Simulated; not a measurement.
# 1 ML Co on Ta(110), 3 substrate layers: which magnetic order is lowest, part 2 of 2

A self-consistent run ends on one state, which hangs on the start. Several orders of 1 ML Co on Ta(110), 3 substrate layers are therefore started and their energies compared.

Plane-wave spin-polarised DFT; first run at LDA; each input names its own settings.

So far. Step 4 (Run 1 (ferro +)): The run ends ferromagnetic, with moments up to 0.641 μB.

### 5. Order 2, typed as antiferro q=(1/2,1/2,0) +−

Level of this step: LDA; plane-wave spin-polarised DFT, collinear, PAW, self-consistent single point; PAW set soft_1.

Wavevectors q are in fractions of the reciprocal vectors of the first cell as typed.

Now an order with opposed moments, at the same cutoff and smearing.

This order needs a doubled cell of 8 atoms.

File input.yaml:

```yaml
crystal:
  lattice:
    - [3.30256, -4.670526, 0.0]
    - [3.30256, 0.0, 0.0]
    - [0.0, 0.0, 20.781436]
  atoms:
    - { symbol: Ta, position: [0.0, 0.0, 0.34892156] }
    - { symbol: Ta, position: [0.5, 0.0, 0.34892156] }
    - { symbol: Ta, position: [0.0, 0.5, 0.45283303] }
    - { symbol: Ta, position: [0.5, 0.5, 0.45283303] }
    - { symbol: Ta, position: [0.0, 0.0, 0.56361796] }
    - { symbol: Ta, position: [0.5, 0.0, 0.56361796] }
    - { symbol: Co, position: [0.0, 0.5, 0.64542345], spin: 2.0 }
    - { symbol: Co, position: [0.5, 0.5, 0.64542345], spin: -2.0 }
magnetization:
  spin_polarized: true
kpoints:
  mp_grid: { grid: [6, 12, 1] }
hamiltonian:
  xc: lda
  pseudopotentials: { kind: paw, paw: { folder: soft_1 }, xc_functional: pbe }
scf:
  occupations: { method: fermi_dirac, width: 0.15 }
  lower_state_search: "off"
checkpoint:
  write: ground.run
  compress: false
  write_wavefunctions: false
  write_every: 100000
```

On the command line:

```console
$ dft run input.yaml --threads 4 --pin off --max-ram 8192MiB --backend cpu --events-out ev --progress --plain --runs-dir out
```

Numbers of over 12 decimals in the logs are rounded to 6 here.

Output:

```text
[...]
Crystal: 8 atoms, lattice volume = 320.547 Å³
Basis set: ecut = 420 eV, 6321 PW (Γ)
Bands: 72, of which v1, the nominal top of the filled ones, is band 56 counted from 1 (55 counted from 0)
Symmetry: 4 space group operations
[...]
k-points: 25 of 72
[...]
Starting moments: Σ|m| = 4 μB on 2 of 8 sites
Starting magnetic order: antiferromagnet; a translation exchanges its spin sublattices: spin-degenerate at every k-point
[...]
SCF iter   1: F=—  HF=-68226.694668 eV  |F-HF|=—  |Δ(HF+E_count)|=         —  Δρ=6.07e-2 (↑6.07e-2 ↓6.07e-2)  dr2=1.31e2  dr2_m=4.53e0  M=0.000 μB ∫|m|=1.763 μB  β_m=0.30  ethr=3.10e-3  ⟨swp⟩=8.9  Hψ=8761  notcnv=0
[...]
SCF iter  36: F=-68220.552890 eV  HF=-68220.552890 eV  |F-HF|=5.82e-11  |Δ(HF+E_count)|=   4.61e-9  Δρ=1.87e-7 (↑1.87e-7 ↓1.87e-7)  dr2=2.69e-11  dr2_m=9.19e-11  M=0.000 μB ∫|m|=0.002 μB  ethr=1.73e-12  ⟨swp⟩=1.1  Hψ=6707  notcnv=0
SCF 1 converged in 36 iterations: F = -68220.552890 eV  dr2 = 2.69e-11
[...]
SCF converged after 36 iterations
Magnetization: 0.0000 μB (56.0000 up, 56.0000 down)
Absolute magnetization: 0.0017 μB (∫|ρ↑−ρ↓|, with the PAW one-centre terms)
[...]
Per-site moments (μB) at R_I (Å): [(-7.5820981528223935e-6, 1.121352), (7.582098152822384e-6, 1.121352), (-9.086385588510081e-6, 1.121352), (9.086385588510103e-6, 1.121352), (4.835294736675312e-5, 0.977620), (-4.835294736675309e-5, 0.977620), (-0.000652401, 0.977620), (0.000652401, 0.977620)]
Free energy (F): -68220.552890 eV
[...]
Internal energy: -68219.722223 eV  (E = F + TS)
E sigma→0 (E₀):  -68220.137556 eV
Entropy (-TS):   -0.830667 eV (-103.833 meV/atom)
Fermi energy:    4.719255 eV
[...]
```

Elapsed: 41 s, on 4 threads of Arm Neoverse V2, shared host; peak memory 1.1 GiB; 2.7 min of CPU time.

Site moment by atom:

```tsv
atom	site moment (μB)
Ta1	0.0000
Ta2	0.0000
Ta3	0.0000
Ta4	0.0000
Ta5	0.0000
Ta6	0.0000
Co7	-0.0007
Co8	0.0007
```

The run ends non-magnetic by the rule used here (no moment over 0.15 μB; the largest is 0.001), 1.13 meV an atom above the first run in free energy.

### 6. Start 3: antiferro q=(0,1/2,0) +−

The density is converged from the given moments; the state reached depends on that start.

The cell is doubled to 8 atoms to hold this order.

This run holds the same structure in another cell (a 5.720 → 2.860 Å, b 3.303 → 5.720 Å, γ 54.7 → 109.5°).

input.yaml, the sections that differ from step 5:

```yaml
crystal:
  lattice:
    - [1.65128, -2.335263, 0.0]
    - [3.30256, 4.670526, 0.0]
    - [0.0, 0.0, 20.781436]
  atoms:
    - { symbol: Ta, position: [0.0, 0.0, 0.34892156] }
    - { symbol: Ta, position: [0.0, 0.5, 0.34892156] }
    - { symbol: Ta, position: [0.5, 0.25, 0.45283303] }
    - { symbol: Ta, position: [0.5, 0.75, 0.45283303] }
    - { symbol: Ta, position: [0.0, 0.0, 0.56361796] }
    - { symbol: Ta, position: [0.0, 0.5, 0.56361796] }
    - { symbol: Co, position: [0.5, 0.25, 0.64542345], spin: 2.0 }
    - { symbol: Co, position: [0.5, 0.75, 0.64542345], spin: -2.0 }
kpoints:
  mp_grid: { grid: [12, 6, 1] }
# magnetization, hamiltonian, scf, checkpoint: as in step 5
```

Output:

```text
[...]
Crystal: 8 atoms, lattice volume = 320.547 Å³
Basis set: ecut = 420 eV, 6241 PW (Γ)
Bands: 72, of which v1, the nominal top of the filled ones, is band 56 counted from 1 (55 counted from 0)
Symmetry: 2 space group operations
[...]
k-points: 38 of 72
[...]
Starting moments: Σ|m| = 4 μB on 2 of 8 sites
[...]
Free energy (F): -68220.552889 eV
[...]
Internal energy: -68219.722222 eV  (E = F + TS)
E sigma→0 (E₀):  -68220.137556 eV
Entropy (-TS):   -0.830667 eV (-103.833 meV/atom)
Fermi energy:    4.719255 eV
[...]
[key lines of the parts left out:]
SCF converged after 28 iterations
Magnetization: 0.0000 μB (56.0000 up, 56.0000 down)
```

Wall time 51 s (4 threads); peak memory 1.3 GiB; 3.3 min of CPU time.

The site moment vanishes on all atoms.

The run ends non-magnetic by the rule used here (no moment over 0.15 μB; the largest is 0.000), 1.13 meV an atom above the first run in free energy.

### 7. The states side by side

Lowest of the starts tried; no proof of the ground state; «order kept» is no where a typed moment turned over or fell under 0.15 μB. Ranking, by row:

```tsv
typed order	final state	order kept	energy over the lowest (meV an atom)	energy (meV a magnetic atom)	largest moment (μB)	net moment (μB a cell)	atoms
ferro +	ferromagnetic	yes	0	0	0.641	0.674	4
antiferro q=(1/2,1/2,0) +-	non-magnetic	no	1.128	4.513	0.001	0	8
antiferro q=(0,1/2,0) +-	non-magnetic	no	1.128	4.514	0	0	8
```

### 8. Summary of results

```yaml
lowest_state_found: ferromagnetic (typed ferro +)
largest_site_moment_in_that_state: 0.641 μB
net_moment_a_cell_in_that_state: 0.67 μB
next_state: non-magnetic, 4.51 meV a magnetic atom higher
```

**Reading.** Of the runs that finished, the ferromagnetic state from the start «ferro +» lies lowest, with moments up to 0.641 μB, 4.5 meV a magnetic atom below the next, a non-magnetic state. That difference is the free energy gained by forming the moments at this smearing; at zero width it is larger. 2 of 3 starts lost or turned typed moments, so their energies belong to the state reached, not the one typed. These are free energies at a smearing of 0.15 eV; extrapolated to zero width the step to the next state is 13.9 meV a magnetic atom.

Caveats: Only free energies at a smearing of 0.15 eV are compared; with states at the Fermi level the differences shift at zero width. Only 2 distinct collinear end states were compared; further patterns, canted and longer-period orders are not in the ranking. The program's own search for lower states was off in the run that this rests on.

[Logs and program files are shortened in this print: banners, set-up blocks, solver, clock and traceback lines can be left out without a mark of their own.]

[Logs are printed without paths, hosts, clocks, repeated set-up lines and the standing remarks that a program may print on its own settings, such as how far it seeks lower states.]

[Hosts, paths, dates, database ids (printed as entryN), source tags and the programs' standing remarks are cut or masked in the printed files.]

[Where a cell is said to come from a database of computed structures, the database is the Materials Project.]
